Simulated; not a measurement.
## One crystal, many levels of theory: GeH (chair monolayer)

Wanted: a ladder of band gaps for GeH (chair monolayer), from density functionals to G0W0.

Calculated with an electronic-structure code; density functionals, hybrids and G0W0, plane waves, PAW.

Report form: the programs' logs are mostly left out.

## (1) The structure

The cell holds 4 atoms: 2 Ge and 2 H. Its edges and angles: a = 4.043 Å, b = 4.043 Å, c = 30.900 Å, α = 90.0°, β = 90.0°, γ = 120.0°. Vacuum lies along c.

The structure was relaxed with PBE-D3(BJ). The runs that relaxed it are not among those shown. The Coulomb interaction is cut off across the vacuum.

The logs state that the PAW files were generated under PBE.

## (2) PBE on the 6×6×1 mesh

Levels along a band path and on the mesh show where this functional puts the band edges.

This step: DFT, PBE, plane waves, PAW; PAW set soft_1.

input.yaml reads:

```yaml
crystal:
  lattice:
    - [4.0431653159, 0.0, 0.0]
    - [-2.0215826579, 3.5014838753, 0.0]
    - [0.0, 0.0, 30.9]
  atoms:
    - { symbol: Ge, position: [0.3333333333, 0.6666666667, 0.5119965638] }
    - { symbol: Ge, position: [0.6666666667, 0.3333333333, 0.4880034362] }
    - { symbol: H, position: [0.3333333333, 0.6666666667, 0.5621445793] }
    - { symbol: H, position: [0.6666666667, 0.3333333333, 0.4378554207] }
  periodic: [true, true, false]
kpoints:
  mp_grid: { grid: [6, 6, 1] }
  band_path:
    path:
      - [0, 0, 0]
      - [0.5, 0, 0]
      - [0.3333333333333, 0.3333333333333, 0]
      - [0, 0, 0]
    npoints: 10
hamiltonian:
  xc: pbe
  pseudopotentials: { kind: paw, paw: { folder: soft_1 } }
scf:
  occupations: { method: fermi_dirac, width: 0.02 }
  n_extra_bands: 5
output:
  eigenvalues: true
  forces: true
  stress: true
  write_density: true
  write_potential: true
  elf: true
  volumetric_format: npy
```

Command:

```sh
dft run input.yaml --threads 4 --pin off --max-ram 17510MiB --backend cpu --events-out ev --progress --plain --runs-dir out
```

It took 1.2 s on 4 threads of AMD EPYC 9R45, shared host; peak memory 0.73 GiB.

Numbers from this step:

| Property | Result |
| --- | --- |
| filled bands | 15 |
| gap | 1.104 eV |
| valence top at | Γ |
| conduction bottom at | Γ |
| least direct gap | 1.104 eV |
| cell height | 30.90 Å |
| thickness between outer atoms | 3.841 Å |
| ionisation potential (top face) | 4.884 eV |
| electron affinity (top face) | 3.780 eV |

Over mesh and path the gap is 1.104 eV, direct, at k = Γ. The program's warnings for this run: xc potential rough in thin density.

## (3) PBE+SOC on the 6×6×1 mesh

This run has two-component orbitals with spin-orbit coupling.

This step: DFT, PBE with spin-orbit coupling, plane waves, PAW; PAW set soft_1.

input.yaml: that of step 2 with these lines changed.

```diff
@@ -14,14 +14,13 @@
   band_path:
-    path:
-      - [0, 0, 0]
-      - [0.5, 0, 0]
-      - [0.3333333333333, 0.3333333333333, 0]
-      - [0, 0, 0]
-    npoints: 10
+    path: [[0.0, 0.0, 0.0], [0.5, 0.0, 0.0], [0.3333333333, 0.3333333333, 0.0]]
+    npoints: 1
 hamiltonian:
   xc: pbe
-  pseudopotentials: { kind: paw, paw: { folder: soft_1 } }
+  pseudopotentials: { kind: paw_fr, paw: { folder: soft_1 } }
 scf:
   occupations: { method: fermi_dirac, width: 0.02 }
-  n_extra_bands: 5
+  n_extra_bands: 10
+magnetization:
+  noncollinear: true
+  spin_orbit: true
 output:
@@ -30,5 +29 @@
   stress: true
-  write_density: true
-  write_potential: true
-  elf: true
-  volumetric_format: npy
```

Wall time 3.9 s (4 threads); peak memory 1.5 GiB; 15 s of CPU time.

This step gave:

```yaml
gap: 1.010 eV
valence_top_at: Γ
conduction_bottom_at: Γ
least_direct_gap: 1.010 eV
cell_height: 30.90 Å
thickness_between_outer_atoms: 3.841 Å
ionisation_potential_top_face: 4.790 eV
electron_affinity_top_face: 3.779 eV
```

Over mesh and listed points the gap is 1.010 eV, direct, at k = Γ. PBE+SOC against PBE: 1.010 − 1.104 = −0.094 eV, with the same mesh, set of files (read in its fully relativistic form for the spin-orbit run) and cutoff, and both edges at the same k points. The spin-orbit run sees mesh and listed points alone, so its gap is an upper bound: the coupling can move an edge off these points, and the change over the zone, its sign included where it is small, is not known.

## (4) HSE06 on the 3×3×1 mesh

HSE06 mixes in a quarter of exact exchange at short range.

This step: DFT, HSE06, plane waves, PAW; PAW set soft_1.

input.yaml: that of step 3 with these lines changed.

```diff
@@ -12,3 +12,3 @@
 kpoints:
-  mp_grid: { grid: [6, 6, 1] }
+  mp_grid: { grid: [3, 3, 1] }
   band_path:
@@ -17,13 +17,8 @@
 hamiltonian:
-  xc: pbe
-  pseudopotentials: { kind: paw_fr, paw: { folder: soft_1 } }
+  xc: hse06
+  pseudopotentials: { kind: paw, paw: { folder: soft_1 } }
 scf:
-  occupations: { method: fermi_dirac, width: 0.02 }
-  n_extra_bands: 10
-magnetization:
-  noncollinear: true
-  spin_orbit: true
+  occupations: { method: fixed }
+  n_extra_bands: 5
 output:
   eigenvalues: true
-  forces: true
-  stress: true
```

The job ended after 9.5 s (4 threads; peak memory 1 GiB; 32 s of CPU time).

Numbers from this step:

| Property | Result |
| --- | --- |
| gap | 1.984 eV |
| valence top at | Γ |
| conduction bottom at | Γ |
| least direct gap | 1.984 eV |
| ionisation potential (top face) | 5.276 eV |
| electron affinity (top face) | 3.291 eV |
| exact-exchange fraction | 0.25 |

Over mesh and listed points the gap is 1.984 eV, direct, at k = Γ. HSE06 against PBE: 1.984 − 1.104 = +0.880 eV. The runs also differ in mesh (6×6×1 and 3×3×1), so how much of this comes from the functional alone is not known.

## (5) G0W0@PBE, 3×3×1 mesh, 351 empty bands, screening to 50 eV, PAW set soft_1 files

G0W0 replaces the xc potential by a self-energy built once from the orbitals of the start. Levels are corrected in the window of bands that the input names, at points of the mesh.

This step: G0W0 on PBE, plane waves, PAW; PAW set soft_1.

input.yaml: that of step 4 with these lines changed.

```diff
@@ -13,7 +13,4 @@
   mp_grid: { grid: [3, 3, 1] }
-  band_path:
-    path: [[0.0, 0.0, 0.0], [0.5, 0.0, 0.0], [0.3333333333, 0.3333333333, 0.0]]
-    npoints: 1
 hamiltonian:
-  xc: hse06
+  xc: pbe
   pseudopotentials: { kind: paw, paw: { folder: soft_1 } }
@@ -21,4 +18,8 @@
   occupations: { method: fixed }
-  n_extra_bands: 5
-output:
-  eigenvalues: true
+  convergence: { dr2_threshold: 1.0e-10 }
+gw:
+  n_empty_bands: 351
+  ecut_chi: 50.0
+  qp_bands: [v2, c2]
+  qp_kpoints: band_edges
+  screening: { model: contour_deformation }
```

Run time: 6.4 s. Hardware: 4 threads; peak memory 1.8 GiB; 23 s of CPU time.

This step gave:

| Quantity | Value |
| --- | --- |
| bands summed | 366 |
| plane waves in the screening matrix | 365 |
| G0W0 gap over the corrected points | 1.766 eV |
| k of the valence top | 0, 0, 0 |
| k of the conduction bottom | 0, 0, 0 |
| starting gap on the mesh | 1.079 eV |
| Z at the valence top | 0.6805 |
| Z at the conduction bottom | 0.6855 |
| least direct G0W0 gap over the corrected points | 1.766 eV |

Over 2 of 3 irreducible mesh points the G0W0 gap is 1.766 eV, direct, at k = Γ. The PBE gap of this run on the mesh is 1.079 eV. The two states that bound the G0W0 gap lie that far apart at the start, so the correction of the gap is 1.766 − 1.079 = +0.687 eV.

## (6) Gap and time by level

Each gap is the least one over the points named; times are wall times on shared hosts, not benchmarks. A G0W0 time includes the run's own self-consistent start. Runs with listed points see these and the mesh alone, so an edge that moves elsewhere is missed. Rows marked * are further runs, not shown as steps, whose inputs differ from the G0W0 step on the same start in the columns given; solver thresholds can differ too.

```tsv
level	mesh	files, cutoff	bands summed, screening	points	gap (eV)	valence top	conduction bottom	least direct gap (eV)	time
PBE	6×6×1	soft_1 PAW, 420 eV	-	mesh and path	1.104	Γ	Γ	1.104	1.2 s
PBE+SOC	6×6×1	soft_1 PAW, 420 eV	-	mesh and listed points	1.010	Γ	Γ	1.010	3.9 s
HSE06	3×3×1	soft_1 PAW, 420 eV	-	mesh and listed points	1.984	Γ	Γ	1.984	9.5 s
G0W0@PBE*	3×3×1	soft_1 PAW, 420 eV	162, 28 eV	2 of 3 irreducible mesh points	1.624	Γ	Γ	1.624	2.5 s
G0W0@PBE	3×3×1	soft_1 PAW, 420 eV	366, 50 eV	2 of 3 irreducible mesh points	1.766	Γ	Γ	1.766	6.4 s
```

## (7) What came out

```yaml
pbe_over_mesh_and_path: 1.104 eV
pbe_soc_over_mesh_and_listed_points: 1.010 eV
hse06_over_mesh_and_listed_points: 1.984 eV
g0w0_pbe_366_bands_3x3x1_over_2_of_3_irreducible_mesh_points: 1.766 eV
known_limits: finite bands, screening cutoff and k mesh; no spin-orbit coupling in G0W0; screening cutoff under 40 eV in some runs
```

The rows run from 1.010 eV (PBE+SOC) to 1.984 eV (HSE06). They differ in mesh, bands and screening cutoff of G0W0 and the points over which the gap was sought as well as in level, so only pairs that share these are like for like. PBE+SOC against PBE: 1.010 − 1.104 = −0.094 eV, with the same mesh, set of files (read in its fully relativistic form for the spin-orbit run) and cutoff, and both edges at the same k points. The spin-orbit run sees mesh and listed points alone, so its gap is an upper bound: the coupling can move an edge off these points, and the change over the zone, its sign included where it is small, is not known. G0W0@PBE (366 bands, 3×3×1) moves the gap of its own start on the mesh by 1.766 − 1.079 = +0.687 eV, between the same two levels. Both edges that PBE shows over mesh and path lie at k points where levels were corrected. Levels at other points were not corrected, so a lower G0W0 gap elsewhere in the zone is not ruled out. What spin-orbit coupling does to the G0W0 levels was not computed, so no sum with the G0W0 gap is formed. For G0W0@PBE: from 162 bands and 28 eV to 366 bands and 50 eV the gap moves by 1.766 − 1.624 = +0.142 eV; bands and screening cutoff rise together, so their parts are not told apart. Two runs can't test a law of convergence, so the limit is not known. The G0W0 runs are scalar-relativistic. No pair of G0W0 runs that differ in the mesh alone is shown (3×3×1 is a supercell whose nearest images lie 12 Å apart), so the error from the mesh is not known here. G0W0 is shown with one set of atomic data (soft_1 PAW), so the error from the files is not known here. A screening cutoff under 40 eV is crude: G0W0@PBE with 162 bands at 28 eV.

[Paths, hosts, dates, memory and timing lines, banners, echoed tables and standing remarks are left out of the program output.]

[Logs are printed without paths, hosts, clocks, repeated set-up lines and the standing remarks that a program may print on its own settings, such as how far it seeks lower states.]

[Runs of the session that timed out or met a known fault of the program may be left out.]

[Cells called generated may have been cut or substituted from an entry of the Crystallography Open Database or the Materials Project.]

[Hosts, paths, dates, database ids (printed as entryN), source tags and the programs' standing remarks are cut or masked in the printed files.]
